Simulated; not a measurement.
# From PBE to G0W0: GeSe (puckered), part 2 of 2

Wanted: the gap of GeSe (puckered) with a many-body correction, and the time that it takes.

PBE, then G0W0 on it, plane waves, PAW. Known limits of the many-body steps: finite bands, screening cutoff and k mesh; no spin-orbit coupling in G0W0.

So far. Step 2 (Relaxing the structure): The program's warnings for this run: band table not solved further. Step 3 (Bands along the symmetry lines): Over mesh and path the gap is 1.113 eV, from k = (0.400, 0.000, 0.000) to k = (0.000, 0.400, 0.000). The least direct gap found is 1.129 eV, at k = (0.400, 0.000, 0.000). On the 4×6×1 mesh alone the same run gives 1.831 eV, so that mesh misses an edge of PBE: 1.831 − 1.113 = +0.718 eV. The program's warnings for this run: xc potential rough in thin density.

### Step 4. One-shot GW

G0W0 replaces the xc potential by a self-energy built once from the orbitals of the start. Levels are corrected in the window of bands that the input names, at points of the mesh.

This step: G0W0 on PBE, plane waves, PAW.

input.yaml reads:

```yaml
crystal:
  lattice:
    - [4.2484537565, 0.0, 0.0]
    - [0.0, 3.9543661271, 0.0]
    - [0.0, 0.0, 28.4]
  atoms:
    - { symbol: Ge, position: [0.0958981502, 0.25, 0.4573275073] }
    - { symbol: Ge, position: [0.5958981502, 0.75, 0.5426724927] }
    - { symbol: Se, position: [0.5121018498, 0.75, 0.4542737325] }
    - { symbol: Se, position: [1.0121018498, 0.25, 0.5457262675] }
  periodic: [true, true, false]
kpoints:
  mp_grid: { grid: [6, 6, 1] }
hamiltonian:
  xc: pbe
scf:
  occupations: { method: fixed }
  convergence: { dr2_threshold: 1.0e-10 }
gw:
  n_empty_bands: 925
  ecut_chi: 90.0
  qp_bands: [v2, c2]
  qp_kpoints: band_edges
  screening: { model: contour_deformation }
```

The run is started by

```bash
$ dft run input.yaml --threads 3 --pin off --max-ram 92160MiB --backend cuda --events-out ev --progress --plain --runs-dir out --devices 1 --max-vram 13GiB
```

Numbers of over 12 decimals in the logs are rounded to 6 here.

Output:

```text
GPUs: using 1 of 1 available (devices: 1).
[...]
GPU FFT provider: cuFFT
GPU libraries: cuBLAS 13.8.2, cuFFT 12.4.0, cuSOLVER 12.3.4
Crystal: 4 atoms, lattice volume = 477.118 Å³
Basis set: ecut = 420 eV, 9305 PW (Γ)
Bands: 36, of which v1, the nominal top of the filled ones, is band 30 counted from 1 (29 counted from 0)
Symmetry: 4 space group operations
[...]
k-points: 16 of 36 (time reversal used)
[...]
GPU buffer pool allocated for 155520 grid points (all kernels)
[...]
SCF iter   1: F=—  HF=-19528.942091 eV  |F-HF|=—  |Δ(HF+E_count)|=         —  Δρ=1.05e-3  dr2=2.32e-2  ethr=1.77e-3  ⟨swp⟩=6.4  Hψ=2107  notcnv=0  defer=61
[...]
SCF iter  10: F=-19528.933254 eV  HF=-19528.933254 eV  |F-HF|=7.28e-12  |Δ(HF+E_count)|=  1.09e-11  Δρ=2.54e-8  dr2=3.13e-12  ethr=1.00e-12  ⟨swp⟩=3.0  Hψ=1304  notcnv=0
SCF 1 converged in 10 iterations: F = -19528.933254 eV  dr2 = 3.13e-12
[...]
the band table was solved once the SCF had ended and its energy, with any forces and stress, was formed, with the checks that follow a solve (2890 applications of the Hamiltonian). They found nothing against the state; the energy, forces and stress were not computed again (output.eigenvalues in the input reference)
[...]
G₀W₀ screening: q 1/16
[... further progress lines ...]
SCF converged after 10 iterations
Free energy (F): -19528.933254 eV
[...]
Internal energy: -19528.933254 eV  (E = F + TS)
E sigma→0 (E₀):  -19528.933254 eV
Fermi energy:    -4.665232 eV
[...]
--- Band table (eV; the first three rows and the last of 16) ---
  k-point 0: bands = [... 26 lower, -7.7655, -6.4037, -6.3702, -5.2769, -2.9370, -1.7080 (-1.7080°), -1.0134 (-1.0134°), -0.4320 (-0.4381°), ... 2 higher]
  k-point 1: bands = [... 26 lower, -7.5509, -6.5090, -5.8133, -5.3673, -2.8892, -1.6763 (-1.6763°), -1.2301 (-1.2301°), -1.0767 (-1.0767°), ... 2 higher]
  k-point 2: bands = [... 26 lower, -7.0669, -6.3813, -5.6735, -5.1250, -3.1137, -2.5631, -2.4903, -1.7421, ... 2 higher]
  k-point 15: bands = [... 26 lower, -8.2592, -8.2592, -6.3680, -6.3680, -1.3411, -1.3411, 0.5695, 0.5695, ... 2 higher]
  ° read free of the cell's end (the report's vacuum.weakly_bound_levels)
--- G₀W₀: contour deformation, 7 samples at zero and on the imaginary axis and 1 off it, 36 q-points, 925 empty bands' worth ---
  eigenvalues of the whole cell's RPA ε∞ on this k-mesh (on a slab, of 1 + 4πα/V) = 1.1704, 4.3551, 4.4367; static W/v taken at q = 0 is 0.451821
  bands read: the sum over 955 bands ends inside a degenerate multiplet in 7 slots, whose members it reads at an even weight; the widest, k=3: bands 955 to 956 (counted from 1) at 1/2 each
  gw.qp_kpoints: band_edges: 10 of 16 stored k-points solved, in 1 pass; an edge of the gap read off the rows below is read off those points alone
    valence top: of the k-points left out ik 13 came nearest to being solved in a further pass, in band 30 (counted from 1, as in the quasiparticle table): it holds the edge there only if its correction is more favourable than any solved in that band by at least 0.682 eV; those differ by 0.168 eV
    conduction bottom: of the k-points left out ik 7 came nearest to being solved in a further pass, in band 32 (counted from 1, as in the quasiparticle table): it holds the edge there only if its correction is more favourable than any solved in that band by at least 0.470 eV; those differ by 0.137 eV
    ik  band        ε_KS         Σx   Σc(E_QP)       V_xc       Z   E_QP_lin       E_QP  E_QP is
     0    29     -6.3702   -16.8560     1.8472   -14.4705  0.6957    -6.9210    -6.9084  root
     0    30     -5.2769   -16.6723     1.4806   -14.6486  0.7095    -5.8311    -5.8201  root
     0    31     -2.9370    -6.2823    -3.2975    -9.7945  0.7380    -2.7207    -2.7223  root
     0    32     -1.7080    -6.8377    -3.8419   -10.8603  0.7294    -1.5262    -1.5273  root
     1    29     -5.8133   -15.8795     1.3499   -14.0182  0.7022    -6.3360    -6.3247  root
     1    30     -5.3673   -16.6115     1.4846   -14.5751  0.7076    -5.9307    -5.9191  root
     1    31     -2.8892    -6.1611    -3.3539    -9.7455  0.7385    -2.6569    -2.6587  root
     1    32     -1.6763    -8.8838    -3.9399   -13.1419  0.7051    -1.3538    -1.3582  root
     2    29     -5.6735   -15.5155     1.2731   -13.6957  0.7041    -6.2329    -6.2203  root
     2    30     -5.1250   -15.6966     0.8597   -14.3480  0.7163    -5.6217    -5.6139  root
     2    31     -3.1137    -8.4788    -3.3493   -12.0901  0.7335    -2.8496    -2.8517  root
     2    32     -2.5631    -6.7618    -3.4601   -10.5031  0.7350    -2.2790    -2.2818  root
     3    29     -5.3440   -14.7796     0.7081   -13.5762  0.7158    -5.8476    -5.8392  root
     3    30     -5.3440   -14.7796     0.7081   -13.5762  0.7158    -5.8476    -5.8392  root
     3    31     -3.0721    -9.2238    -3.1681   -12.6542  0.7322    -2.8078    -2.8099  root
     3    32     -3.0721    -9.2238    -3.1681   -12.6542  0.7322    -2.8078    -2.8099  root
     4    29     -5.7621   -16.0344     1.3408   -14.2152  0.6991    -6.2519    -6.2405  root
     4    30     -5.4677   -16.5195     1.4941   -14.4749  0.7066    -6.0300    -6.0182  root
     4    31     -2.8751    -6.1443    -3.3228    -9.6903  0.7390    -2.6502    -2.6519  root
     4    32     -1.7227    -8.8411    -3.8978   -13.0280  0.6987    -1.4341    -1.4335  root
     5    29     -5.3631   -16.2197     1.2803   -14.4105  0.7083    -5.9027    -5.8921  root
     5    30     -5.2139   -16.4033     1.0992   -14.8176  0.7138    -5.7084    -5.7003  root
     5    31     -2.7785    -6.2553    -3.3816    -9.8787  0.7377    -2.5347    -2.5368  root
     5    32     -2.6641    -8.7059    -3.5167   -12.5193  0.7264    -2.3646    -2.3674  root
     6    29     -5.9222   -15.0998     1.1790   -13.4031  0.7024    -6.4525    -6.4399  root
     6    30     -5.1742   -16.0014     1.0638   -14.4226  0.7133    -5.6982    -5.6890  root
     6    31     -2.9986    -8.3126    -3.3864   -11.9798  0.7328    -2.7153    -2.7177  root
     6    32     -2.3179    -9.4838    -3.4478   -13.2360  0.7207    -2.0101    -2.0135  root
     8    29     -5.7641   -15.2461     1.0781   -13.6734  0.7035    -6.2698    -6.2587  root
     8    30     -4.6652   -15.8859     0.4760   -15.0261  0.7222    -5.0532    -5.0490  root
     8    31     -3.0757    -9.1047    -3.1499   -12.4846  0.7324    -2.8441    -2.8456  root
     8    32     -2.4909    -6.3499    -3.3900    -9.9889  0.7358    -2.2398    -2.2420  root
     9    29     -5.4967   -15.2093     0.9618   -13.7585  0.7098    -5.9946    -5.9855  root
     9    30     -4.9786   -16.1401     0.9166   -14.7441  0.7167    -5.4654    -5.4579  root
     9    31     -2.8626    -8.4971    -3.4108   -12.1955  0.7305    -2.5724    -2.5750  root
     9    32     -2.2675    -6.7830    -3.4799   -10.5297  0.7292    -1.9980    -2.0007  root
    12    29     -4.9419   -14.5829     0.1924   -14.0024  0.7243    -5.3343    -5.3300  root
    12    30     -4.9419   -14.5829     0.1924   -14.0024  0.7243    -5.3343    -5.3300  root
    12    31     -2.9153   -10.3715    -2.8749   -13.4828  0.7287    -2.6774    -2.6790  root
    12    32     -2.9153   -10.3715    -2.8749   -13.4828  0.7287    -2.6774    -2.6790  root
```

Run time: 3.2 min. Hardware: 1 × NVIDIA H100 80GB HBM3 (shared by 6 runs) with 3 threads of AMD EPYC 7R13 (Zen 3), shared host; peak memory 5.7 GiB.

Numbers from this step:

```yaml
bands_summed: 955
plane_waves_in_the_screening_matrix: 919
q_points_in_the_mesh: 36
g0w0_gap_over_the_corrected_points: 2.197 eV
k_of_the_valence_top: 0.3333, 0, 0
k_of_the_conduction_bottom: 0, 0.3333, 0
starting_gap_on_the_mesh: 1.552 eV
z_at_the_valence_top: 0.7222
z_at_the_conduction_bottom: 0.7335
least_direct_g0w0_gap_over_the_corrected_points: 2.203 eV
```

Over 10 of 16 irreducible mesh points the G0W0 gap is 2.197 eV, from k = (0.333, 0.000, 0.000) to k = (0.000, 0.333, 0.000). The PBE gap of this run on the mesh is 1.552 eV. The two states that bound the G0W0 gap lie that far apart at the start, so the correction of the gap is 2.197 − 1.552 = +0.645 eV. The start of this run differs from the step before in mesh (4×6×1 and 6×6×1).

Labels follow the order of the start: v1 is the top filled band, c1 the lowest empty one; levels that stay degenerate share a row, the window can cut a multiplet, doubted levels are not marked in this list, bands outside the window were not corrected, and the list may be a part of the corrected levels. The levels before and after the correction (eV, zero at the valence-band top of each column):

|  | conduction bottom | valence top |
| --- | --- | --- |
| Kohn-Sham | 1.55 | 0.00 |
| G0W0 | 2.20 | 0.00 |

|  | level | occupation | energy (eV) |
| --- | --- | --- | --- |
| Kohn-Sham | (0 0.333 0) v2 | 2 | -1.008 |
| Kohn-Sham | (0 0.333 0) v1 | 2 | -0.460 |
| Kohn-Sham | (0 0.333 0) c1 | 0 | 1.552 |
| Kohn-Sham | (0 0.333 0) c2 | 0 | 2.102 |
| Kohn-Sham | (0.333 0 0) v2 | 2 | -1.099 |
| Kohn-Sham | (0.333 0 0) v1 | 2 | 0.000 |
| Kohn-Sham | (0.333 0 0) c1 | 0 | 1.590 |
| Kohn-Sham | (0.333 0 0) c2 | 0 | 2.174 |
| G0W0 | (0 0.333 0) v2 | 2 | -1.171 |
| G0W0 | (0 0.333 0) v1 | 2 | -0.565 |
| G0W0 | (0 0.333 0) c1 | 0 | 2.197 |
| G0W0 | (0 0.333 0) c2 | 0 | 2.767 |
| G0W0 | (0.333 0 0) v2 | 2 | -1.210 |
| G0W0 | (0.333 0 0) v1 | 2 | 0.000 |
| G0W0 | (0.333 0 0) c1 | 0 | 2.203 |
| G0W0 | (0.333 0 0) c2 | 0 | 2.807 |

The parts of the quasiparticle energy for the two states that bound the G0W0 gap, in eV on the run's own scale (QP = start + Σx + Σc − Vxc, with Σc at the quasiparticle energy):

| edge | k | band | start | Σx | Σc | Vxc | Z | QP |
| --- | --- | --- | --- | --- | --- | --- | --- | --- |
| valence top | (0.333, 0.000, 0.000) | 30 | −4.665 | −15.886 | 0.476 | −15.026 | 0.722 | −5.049 |
| conduction bottom | (0.000, 0.333, 0.000) | 31 | −3.114 | −8.479 | −3.349 | −12.090 | 0.734 | −2.852 |

### Step 5. Spin-orbit coupling

This run has two-component orbitals with spin-orbit coupling.

This step: DFT, PBE with spin-orbit coupling, plane waves, PAW.

input.yaml, the sections that differ from step 4:

```yaml
kpoints:
  mp_grid: { grid: [4, 6, 1] }
  band_path:
    path:
      - [0.0, 0.0, 0.0]
      - [0.5, 0.0, 0.0]
      - [0.5, 0.5, 0.0]
      - [0.0, 0.5, 0.0]
      - [0.4, 0.0, 0.0]
      - [0.0, 0.4, 0.0]
    npoints: 1
scf:
  occupations: { method: fermi_dirac, width: 0.02 }
  n_extra_bands: 10
magnetization:
  noncollinear: true
  spin_orbit: true
output:
  eigenvalues: true
  forces: true
  stress: true
# crystal, hamiltonian: as in step 4
# gw: removed
```

Output:

```text
[...]
GPUs: using 1 of 1 available (devices: 1).
[...]
non-collinear run that drives no moment, with spin-orbit: no starting moment large enough to seed its density (crystal.atoms[].spin), no starting occupations that ask for one, no magnetisation constraint and no magnetic field, so the semilocal B_xc is pinned to zero
[...]
GPU FFT provider: cuFFT
GPU libraries: cuBLAS 13.8.2, cuFFT 12.4.0, cuSOLVER 12.3.4
Crystal: 4 atoms, lattice volume = 477.118 Å³
Basis set: ecut = 420 eV, 9305 PW (Γ), exchange–correlation on 60×54×384 points (8 copies of the dense FFT grid, shifted against one another)
Bands: 70, of which v1, the nominal top of the filled ones, is band 60 counted from 1 (59 counted from 0)
Symmetry: 4 space group operations + 4 with time reversal
[...]
k-points: 12 of 24 (time reversal used)
Projection manifold: j_resolved (fully-relativistic pseudo-atomic orbitals)
[...]
GPU buffer pool allocated for 155520 grid points (all kernels)
[...]
SCF iter   1: F=—  HF=-19529.714453 eV  |F-HF|=—  |Δ(HF+E_count)|=         —  Δρ=1.14e-2  dr2=9.77e-1  dr2_m=0.00e0 (ungated)  ethr=1.63e-3  |M|=0.00e0 ∫|m|=0.00e0 μB  |m|>n=0.0e0 m-floor=0.0e0 τ_xc=0.0e0  β_m=0.30  ⟨swp⟩=1.3  Hψ=6038  notcnv=0
[...]
spin=Noncollinear: Resta preconditioning applied to the charge; magnetization (m_x, m_y, m_z) channels mix plain (no charge-response kernel on spin).
SCF iter   2: F=—  HF=-19529.518173 eV  |F-HF|=—  |Δ(HF+E_count)|=   1.96e-1  Δρ=6.75e-3  dr2=2.44e-1  dr2_m=0.00e0 (ungated)  ethr=1.63e-3  |M|=0.00e0 ∫|m|=0.00e0 μB  |m|>n=0.0e0 m-floor=0.0e0 τ_xc=0.0e0  β_m=0.43  ⟨swp⟩=3.3  Hψ=1201  notcnv=0
[...]
SCF iter   8: F=-19529.475850 eV  HF=-19529.475849 eV  |F-HF|=7.88e-8  |Δ(HF+E_count)|=   6.05e-7  Δρ=2.61e-6  dr2=3.25e-8  dr2_m=0.00e0 (ungated)  ethr=1.67e-10  |M|=0.00e0 ∫|m|=0.00e0 μB  |m|>n=0.0e0 m-floor=0.0e0 τ_xc=0.0e0  ⟨swp⟩=17.6  Hψ=4548  notcnv=0
SCF 1 converged in 8 iterations: F = -19529.475850 eV  dr2 = 3.25e-8
[...]
SCF converged after 8 iterations
Magnetization: |M| = 0.0000 μB,  M = (+0.0000, +0.0000, +0.0000) μB
Absolute magnetization: 0.0000 μB (∫|m|)
  site 0: m = (+0.0000, +0.0000, +0.0000) μB, |m| = 0.0000 μB  (R = 1.05 Å)
  site 1: m = (+0.0000, +0.0000, +0.0000) μB, |m| = 0.0000 μB  (R = 1.05 Å)
  site 2: m = (+0.0000, +0.0000, +0.0000) μB, |m| = 0.0000 μB  (R = 1.05 Å)
  site 3: m = (+0.0000, +0.0000, +0.0000) μB, |m| = 0.0000 μB  (R = 1.05 Å)
Free energy (F): -19529.475850 eV
[...]
Internal energy: -19529.475850 eV  (E = F + TS)
E sigma→0 (E₀):  -19529.475850 eV
Fermi energy:    -4.032491 eV
[...]
--- Forces (eV/Å), atoms counted from 1 ---
  atom   1  Ge    -0.02446885    -0.00000000    -0.00414194
  atom   2  Ge    -0.02446885    -0.00000000     0.00414194
  atom   3  Se     0.02446211     0.00000000    -0.03204726
  atom   4  Se     0.02446211     0.00000000     0.03204726
  max |Σ_I F_I| component: 1.35e-5 eV/Å
--- 2D stress c σ (N/m, compression-positive) ---
        0.215298      -0.000000       0.000000
       -0.000000       0.408763       0.000000
        0.000000       0.000000       0.000000
  P = ½ c Tr σ = 0.3120 N/m
--- Band table (eV; the first three rows and the last of 12) ---
  k-point 0: bands = [... 56 lower, -6.2735, -6.2735, -5.2599, -5.2599, -2.9389, -2.9389, -1.7094 (-1.7093°), -1.7094 (-1.7093°), ... 6 higher]
  k-point 1: bands = [... 56 lower, -5.9278, -5.7300, -5.3535, -5.3299, -2.8951, -2.8928, -1.7509, -1.6060 (-1.6060°), ... 6 higher]
  k-point 2: bands = [... 56 lower, -5.6766, -5.6673, -5.1461, -5.0789, -3.1262, -3.1135, -2.5863, -2.5773, ... 6 higher]
  k-point 11: bands = [... 56 lower, -6.4151, -6.4151, -6.3201, -6.3201, -1.3615, -1.3615, -1.3302, -1.3302, ... 6 higher]
  ° read free of the cell's end (the report's vacuum.weakly_bound_levels)
```

Wall time 9.6 s (1 × NVIDIA H100 80GB HBM3 (shared by 6 runs) with 3 threads); peak memory 1.2 GiB.

This step gave:

```yaml
gap: 1.085 eV
valence_top_at: k = (0.400, 0.000, 0.000)
conduction_bottom_at: k = (0.000, 0.400, 0.000)
least_direct_gap: 1.118 eV
cell_height: 28.4 Å
thickness_between_outer_atoms: 2.597 Å
ionisation_potential_top_face: 4.468 eV
electron_affinity_top_face: 3.383 eV
```

Over mesh and listed points the gap is 1.085 eV, from k = (0.400, 0.000, 0.000) to k = (0.000, 0.400, 0.000). The least direct gap found is 1.118 eV, at k = (0.400, 0.000, 0.000). On the 4×6×1 mesh alone the same run gives 1.813 eV, so that mesh misses an edge of PBE+SOC: 1.813 − 1.085 = +0.728 eV. PBE+SOC against PBE: 1.085 − 1.113 = −0.028 eV, with the same mesh, set of files (read in its fully relativistic form for the spin-orbit run) and cutoff, and both edges at the same k points. The spin-orbit run sees mesh and listed points alone, so its gap is an upper bound: the coupling can move an edge off these points, the more so as this crystal has no centre of inversion, and the change over the zone, its sign included where it is small, is not known.

### Step 6. The runs together

Each gap is the least one over the points named; times are wall times on shared hosts, not benchmarks. A G0W0 time includes the run's own self-consistent start. Runs with listed points see these and the mesh alone, so an edge that moves elsewhere is missed. Rows marked * are further runs, not shown as steps, whose inputs differ from the G0W0 step on the same start in the columns given; solver thresholds can differ too.

| level | mesh | files, cutoff | bands summed, screening | points | gap (eV) | valence top | conduction bottom | least direct gap (eV) | time |
| --- | --- | --- | --- | --- | --- | --- | --- | --- | --- |
| PBE | 4×6×1 | soft_2 PAW, 420 eV | - | mesh and path | 1.113 | (0.400, 0.000, 0.000) | (0.000, 0.400, 0.000) | 1.129 | 8.7 s |
| PBE+SOC | 4×6×1 | soft_2 PAW, 420 eV | - | mesh and listed points | 1.085 | (0.400, 0.000, 0.000) | (0.000, 0.400, 0.000) | 1.118 | 9.6 s |
| G0W0@PBE* | 6×6×1 | soft_2 PAW, 420 eV | 413, 50 eV | 10 of 16 irreducible mesh points | 2.085 | (0.333, 0.000, 0.000) | (0.000, 0.333, 0.000) | 2.116 | 56 s |
| G0W0@PBE | 6×6×1 | soft_2 PAW, 420 eV | 955, 90 eV | 10 of 16 irreducible mesh points | 2.197 | (0.333, 0.000, 0.000) | (0.000, 0.333, 0.000) | 2.203 | 3.2 min |

### Step 7. Results

```
PBE gap over mesh and path                         : 1.113 eV, from k = (0.400, 0.000, 0.000) to k = (0.000, 0.400, 0.000)
G0W0@PBE gap over 10 of 16 irreducible mesh points : 2.197 eV, from k = (0.333, 0.000, 0.000) to k = (0.000, 0.333, 0.000)
PBE+SOC gap over mesh and listed points            : 1.085 eV
GW settings                                        : 6×6×1 mesh, 925 empty bands, screening to 90 eV
known limits                                       : finite bands, screening cutoff and k mesh; no spin-orbit coupling in G0W0
```

**Reading.** Over 10 of 16 irreducible mesh points the G0W0 gap is 2.197 eV, from k = (0.333, 0.000, 0.000) to k = (0.000, 0.333, 0.000). The PBE gap of this run on the mesh is 1.552 eV. The two states that bound the G0W0 gap lie that far apart at the start, so the correction of the gap is 2.197 − 1.552 = +0.645 eV. The valence state moves by −5.049 − (−4.665) = −0.384 eV and the conduction state by −2.852 − (−3.114) = +0.262 eV, on the run's own scale; with 413 bands the edge states move by −0.083 and +0.450 eV, so the split between the edges depends on the bands and cutoff. Over mesh and path, PBE puts the valence top at k = (0.400, 0.000, 0.000) and conduction bottom at k = (0.000, 0.400, 0.000), where no G0W0 correction was computed. The G0W0 gap over the whole zone is therefore not known from this run; at its settings it can only be equal to or under the 2.197 eV found, and no correction is carried over from another point. For the start itself the gap is 1.113 eV over mesh and path and 1.552 eV on the mesh of the G0W0 run, in runs that differ in mesh (4×6×1 and 6×6×1). From 413 bands and 50 eV to 955 bands and 90 eV the gap moves by 2.197 − 2.085 = +0.112 eV; bands and screening cutoff rise together, so their parts are not told apart. Two runs can't test a law of convergence, so the limit is not known. PBE+SOC against PBE: 1.085 − 1.113 = −0.028 eV, with the same mesh, set of files (read in its fully relativistic form for the spin-orbit run) and cutoff, and both edges at the same k points. The spin-orbit run sees mesh and listed points alone, so its gap is an upper bound: the coupling can move an edge off these points, the more so as this crystal has no centre of inversion, and the change over the zone, its sign included where it is small, is not known. What spin-orbit coupling does to the G0W0 levels was not computed, so no sum with the G0W0 gap is formed. The G0W0 runs are scalar-relativistic. No pair of G0W0 runs that differ in the mesh alone is shown (6×6×1 is a supercell whose nearest images lie 24 Å apart), so the error from the mesh is not known here. G0W0 is shown with one set of atomic data (soft_2 PAW), so the error from the files is not known here.

[Paths, hosts, dates, memory and timing lines, banners, echoed tables and standing remarks are left out of the program output.]

[Logs are printed without paths, hosts, clocks, repeated set-up lines and the standing remarks that a program may print on its own settings, such as how far it seeks lower states.]

[Runs of the session that timed out or met a known fault of the program may be left out.]

[Cells called generated may have been cut or substituted from an entry of the Crystallography Open Database or the Materials Project.]

[Hosts, paths, dates, database ids (printed as entryN), source tags and the programs' standing remarks are cut or masked in the printed files.]
